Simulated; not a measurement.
# What other settings do to the phonons of TlS4Br (built on the sites of a database entry of TlClO4)

Wanted: the effect of changed and faulty phonon settings on TlS4Br (built on the sites of a database entry of TlClO4).

Calculated with an electronic-structure code; DFT PBEsol, scalar-relativistic, plane waves, PAW.

The structure was built from a prototype and need not be the compound's stable phase.

**1. The starting structure**

It takes space group F-43m (No. 216, cubic). Conventional cell: a = 9.357 Å, b = 9.357 Å, c = 9.357 Å, α = 90.00°, β = 90.00°, γ = 90.00°. Nearest to Tl lie 12 S at 3.82 Å. Nearest to Br lie 4 S at 2.52 Å. Nearest to S lie 3 S at 2.51 Å and 1 Br at 2.52 Å. Farther neighbours and most contacts between anions are not listed.

**2. Linear response at the zone centre**

The cell comes from relaxations at this level that are not shown. The zone centre comes first: it holds the modes that light can see, as far as symmetry allows. No field response is asked, since the mesh shows no gap.

File input.yaml:

```yaml
crystal:
  lattice:
    - [0.0, 4.6786404278, 4.6786404278]
    - [4.6786404278, 0.0, 4.6786404278]
    - [4.6786404278, 4.6786404278, 0.0]
  atoms:
    - { symbol: Tl, position: [0.5, 0.5, 0.5] }
    - { symbol: Br, position: [0.0, 0.0, 0.0] }
    - { symbol: S, position: [0.1552696917, 0.1552696917, 0.1552696917] }
    - { symbol: S, position: [0.5341909248, 0.1552696917, 0.1552696917] }
    - { symbol: S, position: [0.1552696917, 0.1552696917, 0.5341909248] }
    - { symbol: S, position: [0.1552696917, 0.5341909248, 0.1552696917] }
kpoints:
  mp_grid: { grid: [8, 8, 8] }
hamiltonian:
  xc: pbesol
scf:
  occupations: { method: methfessel_paxton, width: 0.2 }
output:
  eigenvalues: true
phonons:
  method: dfpt
```

Command:

```sh
> dft run input.yaml --threads 8 --pin off --max-ram 14336MiB --backend cpu --events-out ev --progress --plain --runs-dir out
```

Numbers of over 12 decimals in the logs are rounded to 6 here.

The log of the run:

```text
Engine: dft, x86_64-unknown-linux-gnu
Pseudopotentials: kind: paw
Pseudopotential: Tl, paw, valence charge 13, recommended cutoff 420 eV (normal), Tl.paw
Pseudopotential: Br, paw, valence charge 7, recommended cutoff 420 eV (normal), Br.paw
Pseudopotential: S, paw, valence charge 6, recommended cutoff 420 eV (normal), S.paw
Functional definition: PBEsol
  exchange = pbesol_x
  correlation = pbesol_c
Crystal: 6 atoms, lattice volume = 204.828 Å³
Basis set: ecut = 420 eV, 4015 PW (Γ), exchange–correlation on 90×90×90 points (8 copies of the dense FFT grid, shifted against one another)
Bands: 28, of which v1, the nominal top of the filled ones, is band 22 counted from 1 (21 counted from 0)
Symmetry: 24 space group operations
k-points: 150 of 512 (irreducible under 2 space group operations, time reversal used)
Non-local potential: Tl, projectors of the file, l = 0: 2, l = 1: 2, l = 2: 2, l = 3: 1
Non-local potential: Br, projectors of the file, l = 0: 2, l = 1: 2, l = 2: 2
Non-local potential: S, projectors of the file, l = 0: 2, l = 1: 2, l = 2: 2
PAW form: soft (Blöchl's): semilocal exchange-correlation on the pseudo side does not see the compensation charge
PAW frozen core: Tl, regenerated for the run's functional, and the local potential with it (the file was generated under x = pbe(κ = 0.804, μ = 0.219515), c = pbe(β = 0.066725))
PAW frozen core: Br, regenerated for the run's functional, and the local potential with it (the file was generated under x = pbe(κ = 0.804, μ = 0.219515), c = pbe(β = 0.066725))
PAW frozen core: S, regenerated for the run's functional, and the local potential with it (the file was generated under x = pbe(κ = 0.804, μ = 0.219515), c = pbe(β = 0.066725))
PAW one-centre angular grid: Tl, 590 points (default); XC on 64 Gauss nodes
PAW one-centre angular grid: Br, 110 points (default); XC on 64 Gauss nodes
PAW one-centre angular grid: S, 110 points (default); XC on 64 Gauss nodes
Initial density: superposition of atomic densities (neutral atoms: chi_scale 0, normalization atom), corrected by the library's trained network
Initial wavefunctions: pseudopotential atomic-orbital guess
Functional: x = pbesol(κ = 0.804, μ = 0.123457), c = pbesol(β = 0.046)
SCF iter   1: F=—  HF=-17567.354405 eV  |F-HF|=—  |Δ(HF+E_count)|=         —  Δρ=3.03e-3  dr2=2.02e-2  ethr=1.77e-3  ⟨swp⟩=7.1  Hψ=19014  notcnv=0
preconditioner: auto → LDOS  [metal: Δε(μ)=0.013 eV  Ē_g=9.262 eV  σ=0.200 eV  W_gap=0.06  n_scr=26 (ndim 8)  ℏωp=17.2 eV  f_vac=0.184  D(μ)=9.75/eV (n_scr^D=88)  β→1.0]
SCF iter   2: F=—  HF=-17567.362830 eV  |F-HF|=—  |Δ(HF+E_count)|=   8.43e-3  S|Δr|=    0.00e0  Δρ=1.47e-3  dr2=1.02e-2  ethr=4.60e-5  ⟨swp⟩=2.0  Hψ=8354  notcnv=0
SCF iter   3: F=—  HF=-17567.362066 eV  |F-HF|=—  |Δ(HF+E_count)|=   7.64e-4  S|Δr|=    0.00e0  Δρ=1.04e-3  dr2=2.92e-3  ethr=2.32e-5  ⟨swp⟩=2.7  Hψ=8448  notcnv=0
SCF iter   4: F=—  HF=-17567.361487 eV  |F-HF|=—  |Δ(HF+E_count)|=   5.79e-4  S|Δr|=    0.00e0  Δρ=2.90e-4  dr2=2.37e-4  ethr=6.64e-6  ⟨swp⟩=2.0  Hψ=6041  notcnv=0
SCF iter   5: F=—  HF=-17567.361454 eV  |F-HF|=—  |Δ(HF+E_count)|=   3.31e-5  S|Δr|=    0.00e0  Δρ=8.43e-5  dr2=2.04e-5  ethr=5.39e-7  ⟨swp⟩=2.7  Hψ=8081  notcnv=0
SCF iter   6: F=—  HF=-17567.361452 eV  |F-HF|=—  |Δ(HF+E_count)|=   1.78e-6  S|Δr|=    0.00e0  Δρ=2.19e-5  dr2=1.41e-6  ethr=4.64e-8  ⟨swp⟩=2.0  Hψ=6855  notcnv=0
SCF iter   7: F=—  HF=-17567.361377 eV  |F-HF|=—  |Δ(HF+E_count)|=   7.56e-5  S|Δr|=    0.00e0  Δρ=6.12e-6  dr2=1.33e-7  ethr=3.20e-9  ⟨swp⟩=2.6  Hψ=7950  notcnv=0
SCF iter   8: F=—  HF=-17567.361377 eV  |F-HF|=—  |Δ(HF+E_count)|=   1.53e-8  S|Δr|=    0.00e0  Δρ=1.07e-6  dr2=3.61e-9  ethr=3.02e-10  ⟨swp⟩=2.2  Hψ=6745  notcnv=0
SCF iter   9: F=—  HF=-17567.361377 eV  |F-HF|=—  |Δ(HF+E_count)|=   2.08e-9  S|Δr|=    0.00e0  Δρ=2.35e-7  dr2=1.39e-10  ethr=8.20e-12  ⟨swp⟩=2.0  Hψ=7101  notcnv=0
SCF iter  10: F=-17567.361377 eV  HF=-17567.361377 eV  |F-HF|=3.64e-12  |Δ(HF+E_count)|=  1.56e-10  S|Δr|=    0.00e0  Δρ=4.50e-8  dr2=4.80e-12  ethr=1.00e-12  ⟨swp⟩=5.5  Hψ=24647  notcnv=0
SCF 1 converged in 10 iterations: F = -17567.361377 eV  dr2 = 4.80e-12
  greatest PAW one-centre occupation: 0.967 electrons in one spin orbital (limit 2), on the Tl atom at site 0 (counted from 0), in its partial waves of l = 2
DFPT response loops at Γ: preconditioner auto → none (partly filled bands, converged f_vac=0.182); β = 0.50; Broyden in place of MSR1
SCF converged after 10 iterations
Stability not checked: this state was not tested for a lower state beside it, because cold or Methfessel-Paxton smearing, or corrected tetrahedra, fill the levels in a way that the test cannot read (fill_not_monotonic; see scf.lower_state_search)
Free energy (F): -17567.361377 eV
Harris-Foulkes:  -17567.361377 eV  (|F-HF|=3.64e-12)
Internal energy: -17567.342038 eV  (E = F + TS)
E sigma→0 (E₀):  -17567.356542 eV
Entropy (-TS):   -0.019338 eV (-3.223 meV/atom)
Fermi energy:    3.190244 eV
--- Per-component energies (eV) ---
  E_band       = -196.898982
  E_kinetic    = 879.589130
  E_local      = -2480.306515  (includes V_loc(G=0)·N_el)
  E_nonlocal   = 509.096502
  E_hartree    = 891.160307
  E_xc         = -867.427896
  E_vxc        = -585.410727  (∫ρ·V_xc dr)
  E_paw        = -14554.833984  (= ΣΔE_a)
  E_vpaw       = -302.187989  (= ΣTr[D̂ρ^β])
  E_aug_tail   = 0.000040  (compensation charges beyond the density's cutoff)
  E_ewald      = -1944.997955
  E_core_change = 0.378333  (= ΣΔE_core)
  E_smearing   = -0.019338  (= −TS)
  E_closure    = 0.000000  (closes the sum)
  Σ components = -17567.361377   (vs F -17567.361377, Δ=0.00e0)
--- Band table (eV; the first three rows and the last of 150) ---
  k-point 0: bands = [... 18 lower, 1.2104, 1.2104, 3.4012, 3.4012, 3.4012, 4.1034, 4.1034, 4.1034, ... 2 higher]
  k-point 1: bands = [... 18 lower, 1.1330, 1.2123, 3.2676, 3.2676, 3.4028, 4.1527, 4.2490, 4.2490, ... 2 higher]
  k-point 2: bands = [... 18 lower, 0.9113, 1.1326, 3.1094, 3.1094, 3.4066, 4.2907, 4.4429, 4.4429, ... 2 higher]
  k-point 149: bands = [... 18 lower, 0.4809, 0.7441, 3.0376, 3.0376, 3.4121, 4.5547, 4.5777, 4.5777, ... 2 higher]
--- Phonons (Γ-DFPT): 3 representative perturbations + reference, on 150 of 512 k-points (Σ response iterations 9) ---
  k mesh reduced under 2 symmetry operations, with k and −k counted as one. Each operation leaves every solved perturbation unchanged. A smaller set is not used because it would not reduce the number of displacements times k-points to solve
  ASR residual: 8.738e-5 → 0.000e0 eV/Å²; symmetrization residual: 2.260e-5 eV/Å²
  ASR residual per site (eV/Å²): 3.44e-5 8.74e-5 3.72e-5 3.72e-5 3.72e-5 3.72e-5
  Γ frequencies (cm⁻¹): -306.39 -306.39 -306.39 -233.36 -233.36 -93.41 -93.41 -93.41 -44.66 -44.66 -44.66 0.00 0.00 0.00 117.51 117.51 117.51 320.13
  non-analytic LO–TO correction: not included (Born effective charges unavailable; polar crystals: no LO–TO splitting at Γ)
```

It took 36 s on 8 threads of Intel Xeon Platinum 8488C (Sapphire Rapids), shared host; peak memory 3.1 GiB; 4.4 min of CPU time.

In the SCF lines HF is the Harris–Foulkes energy and dr2 the Hartree energy of the density residual, in eV; the loop may stop once dr2 is under the threshold and the program's other checks hold. Hψ counts applications of the Hamiltonian.

Numbers from this step:

- volume per atom: 34.14 Å³
- gap on the k-mesh: 0 eV
- sum-rule residual before enforcement: 8.74e-5 eV/Å²
- point group: -43m
- highest optical mode at the zone centre (no LO-TO term): 320.1 cm⁻¹
- lowest optical zone-centre mode: -306.4 cm⁻¹

Patterns of degenerate modes are one choice out of their space. Modes at Γ, with each element's share of the kinetic energy (negative means imaginary):

```
mode  frequency (cm⁻¹)  symmetry  Tl %  Br %  S %
   1            -306.4        T2     0     2   98
   2            -306.4        T2     0     2   98
   3            -306.4        T2     0     2   98
   4            -233.4         E     0     0  100
   5            -233.4         E     0     0  100
   6             -93.4        T1     0     0  100
   7             -93.4        T1     0     0  100
   8             -93.4        T1     0     0  100
   9             -44.7        T2    49    11   40
  10             -44.7        T2    49    11   40
  11             -44.7        T2    49    11   40
  12               0.0  acoustic    50    19   31
  13               0.0  acoustic    50    19   31
  14               0.0  acoustic    50    19   31
  15             117.5        T2     1    68   31
  16             117.5        T2     1    68   31
  17             117.5        T2     1    68   31
  18             320.1        A1     0     0  100
```

Displacements in mode 3 (-306.4 cm⁻¹), the largest set to 1:
```
Tl1 -0.05  0.00  0.00
Br2  0.25  0.00  0.00
S3  -0.07 -1.00 -1.00
S4  -0.07  1.00  1.00
S5  -0.07 -1.00  1.00
S6  -0.07  1.00 -1.00
```

Displacements in mode 15 (117.5 cm⁻¹), the largest set to 1:
```
Tl1  0.00 -0.07 -0.02
Br2  0.00  1.00  0.33
S3   0.13 -0.48 -0.07
S4  -0.13 -0.48 -0.07
S5   0.07 -0.55 -0.27
S6  -0.06 -0.55 -0.27
```

Before it was imposed, the acoustic sum rule was missed by 8.7e-5 eV/Å². Small misses are needed for a sound result but don't prove that mesh and cutoff are converged. The lowest optical mode is imaginary, 306.4i cm⁻¹, so the energy falls along it.

**3. The dispersion**

Stability and thermal properties need the whole zone. Linear response on a 2×2×2 q mesh gives force constants as far as a supercell of that size would.

Changes to input.yaml since step 2:

```diff
@@ -22 +22,8 @@
   method: dfpt
+  qmesh: [2, 2, 2]
+  temperatures: { t_max: 1000, t_step: 50 }
+  qpath:
+    path:
+      - [[0.0, 0.0, 0.0], [-0.5, -0.5, 0.0], [-0.375, -0.375, 0.25]]
+      - [[-0.375, 0.0, 0.375], [0.0, 0.0, 0.0], [0.0, 0.0, 0.5], [-0.5, -0.25, 0.25], [-0.5, -0.5, 0.0]]
+    npoints: 10
```

The log of the run:

```text
Warning: phonons: the dynamical matrix that this run interpolates holds no multipole term above the dipole-dipole one, and a site of this crystal is no centre of inversion, so its interpolated transverse optical and acoustic branches and sound speeds can stay off near Gamma, and the density of states and the thermodynamics with them. What a run solves at a wave vector of phonons.qpoints, Gamma apart, where the deck admits one, is free of this, and under fd what a larger phonons.supercell samples
[...]
Crystal: 6 atoms, lattice volume = 204.828 Å³
Basis set: ecut = 420 eV, 4015 PW (Γ), exchange–correlation on 90×90×90 points (8 copies of the dense FFT grid, shifted against one another)
Bands: 28, of which v1, the nominal top of the filled ones, is band 22 counted from 1 (21 counted from 0)
Symmetry: 24 space group operations
k-points: 29 of 512 (time reversal used)
[...]
SCF iter   1: F=—  HF=-17567.354344 eV  |F-HF|=—  |Δ(HF+E_count)|=         —  Δρ=3.03e-3  dr2=2.03e-2  ethr=1.77e-3  ⟨swp⟩=6.8  Hψ=3607  notcnv=0
[...]
SCF iter  10: F=-17567.361377 eV  HF=-17567.361377 eV  |F-HF|=7.28e-12  |Δ(HF+E_count)|=  1.71e-10  S|Δr|=    0.00e0  Δρ=4.63e-8  dr2=5.07e-12  ethr=1.00e-12  ⟨swp⟩=5.6  Hψ=4727  notcnv=0
SCF 1 converged in 10 iterations: F = -17567.361377 eV  dr2 = 5.07e-12
[...]
iter 1 solved again at ethr=1.44e-7 eV; its pass at ethr=3.10e-3 eV (dr2=6.35e-5 eV) is discarded
SCF iter   1: F=—  HF=-17567.361450 eV  |F-HF|=—  |Δ(HF+E_count)|=         —  Δρ=5.93e-7  dr2=6.22e-10  ethr=1.44e-7  ⟨swp⟩=4.0  Hψ=6802  notcnv=0
eigensolver tolerance schedule: the retry pair's looser diagonalisation over-reported the residual by 102001.22 of it (diagonalisation noise at an unbounded share of the residual, at the tolerance the schedule requests for it); recorded, not acted on — ethr = c·dr2/N_el stays at c = 1.0e-1
[...]
SCF iter   2: F=—  HF=-17567.361377 eV  |F-HF|=—  |Δ(HF+E_count)|=   7.38e-5  S|Δr|=    0.00e0  Δρ=7.84e-7  dr2=1.47e-9  ethr=1.41e-12  ⟨swp⟩=4.2  Hψ=2760  notcnv=0
[...]
SCF iter   6: F=-17567.361377 eV  HF=-17567.361377 eV  |F-HF|=1.09e-11  |Δ(HF+E_count)|=  3.64e-12  S|Δr|=    0.00e0  Δρ=5.92e-8  dr2=6.31e-12  ethr=1.00e-12  ⟨swp⟩=3.0  Hψ=1948  notcnv=0
SCF 2 converged in 6 iterations: F = -17567.361377 eV  dr2 = 6.31e-12
phonons: the bands overlap, so this run is a metal and interpolates without the dipole-dipole term. If the crystal is really an insulator or semiconductor, its LO-TO splitting is missing
NSCF: frozen V_eff on 29 k-points
WARN: eigensolver did not converge in 11 slots of this pass, the one above among them; of largest residual over every band (k=24): 1 band(s) unlocked (lowest unlocked band 27, counted from 0; max residual 8.24e-5 eV among the unlocked bands, 8.24e-5 eV over every band); of lowest unlocked band (k=6): band 27
[...]
DFPT response loops at q = (0, 0, 0) (fractional): preconditioner auto → none (partly filled bands, converged f_vac=0.182); β = 0.50; Broyden in place of MSR1
[...]
SCF converged after 10 iterations
[...]
Free energy (F): -17567.361377 eV
[...]
Internal energy: -17567.342038 eV  (E = F + TS)
E sigma→0 (E₀):  -17567.356542 eV
Entropy (-TS):   -0.019338 eV (-3.223 meV/atom)
Fermi energy:    3.190244 eV
[...]
--- Band table (eV; the first three rows and the last of 29) ---
  k-point 0: bands = [... 18 lower, 1.2104, 1.2104, 3.4012, 3.4012, 3.4012, 4.1034, 4.1034, 4.1034, ... 2 higher]
  k-point 1: bands = [... 18 lower, 1.1330, 1.2123, 3.2676, 3.2676, 3.4028, 4.1527, 4.2490, 4.2490, ... 2 higher]
  k-point 2: bands = [... 18 lower, 0.9113, 1.1326, 3.1094, 3.1094, 3.4066, 4.2907, 4.4429, 4.4429, ... 2 higher]
  k-point 28: bands = [... 18 lower, 0.6708, 1.3393, 2.6616, 2.8997, 3.3676, 3.8503, 4.9422, 5.5500, ... 2 higher]
--- Phonons (Γ-DFPT): 3 representative perturbations + reference (Σ response iterations 9) ---
  ASR residual: 6.323e-5 → 0.000e0 eV/Å²; symmetrization residual: 1.174e-5 eV/Å²
  ASR residual per site (eV/Å²): 9.94e-6 6.32e-5 3.65e-5 3.65e-5 3.65e-5 3.65e-5
[...]
--- Phonons (arbitrary-q DFPT): 3 irreducible q on the 2×2×2 mesh ---
  q = [0.0000, 0.0000, 0.0000] (star 1, of the zone-centre solve; hermiticity 7.89e-6, symmetrization 1.01e-11): -306.39 -306.39 -306.39 -233.36 -233.36 -93.41 -93.41 -93.41 -44.66 -44.66 -44.66 -0.00 -0.00 0.00 117.51 117.51 117.51 320.13
  q = [0.0000, 0.0000, -0.5000] (star 4, 5 solved perturbations in 860 linear systems a pass and spin channel, the states on 260 of 512 k-point pairs; hermiticity 3.36e-6, symmetrization 7.12e-12): -314.24 -300.76 -300.76 -211.88 -211.88 -160.46 -160.46 -96.45 -42.47 -42.47 -36.08 -9.89 -9.89 51.76 119.03 119.03 123.23 306.95
[...]
sum rule: each row above includes the acoustic sum rule's correction from the zone centre's row sums; it moved no ω² by more than (0.56 cm⁻¹)²
  mesh force constants: q→R imaginary residual 2.46e-17; ASR residual 6.323e-5 → 0.000e0 eV/Å²; symmetrization residual 4.441e-15 eV/Å²
  interpolated dispersion: 62 rows × 18 modes
  density of states and harmonic sums: on the 12×12×12 q-mesh, interpolated from the force constants of a 2×2×2 supercell (no non-analytic term)
  largest difference from the sums on the solved wave vectors: F 9.40e-2 eV, S 1.14e-4 and C_V 2.34e-5 eV/K
  zero-point energy: 0.044680 eV/cell   skipped modes (ω ≤ 0): 925, of them read as no rigid motion or as one in doubt: 922 (1.289e1 modes/cell left out, lowest -314.24 cm⁻¹)   left out of the sums: 7.16e-1 of the cell's modes: C_V's classical limit lies that fraction below 3 k_B per atom; for a crystal, a wire or a layer, F and S can be off by more, and a phonons.interpolated_qmesh denser along its periods is the remedy for the sampling
```

Run time: 1.9 min. Hardware: 8 threads; peak memory 3.5 GiB; 14 min of CPU time.

This step gave:

| Property | Result |
| --- | --- |
| sum-rule residual before enforcement | 6.32e-5 eV/Å² |
| lowest frequency on the path | -314.2 cm⁻¹ |
| highest frequency on the path or at a solved wavevector | 320.1 cm⁻¹ |
| lowest mode on the q mesh (acoustic modes at Γ apart) | -314.2 cm⁻¹ |

Frequencies (cm⁻¹) solved at each irreducible wavevector; negative means imaginary. Frequencies by wavevector, by row:

```
q in reciprocal lattice units  star  mode 1  mode 2  mode 3  mode 4  mode 16  mode 17  mode 18
                        0 0 0     1  -306.4  -306.4  -306.4  -233.4    117.5    117.5    320.1
                     0 0 -0.5     4  -314.2  -300.8  -300.8  -211.9      119    123.2    306.9
                  0 -0.5 -0.5     3  -309.8  -309.8  -292.8  -221.8    126.7    126.7    303.9
```

Symmetry leaves 3 wavevectors to solve. The lowest mode among them, the acoustic zeros apart, lies at q = (0, 0, -0.5) and is imaginary, 314.2i cm⁻¹, so the energy falls along it.

[end of part 1 of 2]

[Logs are printed without paths, hosts, clocks, repeated set-up lines and the standing remarks that a program may print on its own settings, such as how far it seeks lower states.]

[Hosts, paths, dates, database ids (printed as entryN), source tags and the programs' standing remarks are cut or masked in the printed files.]
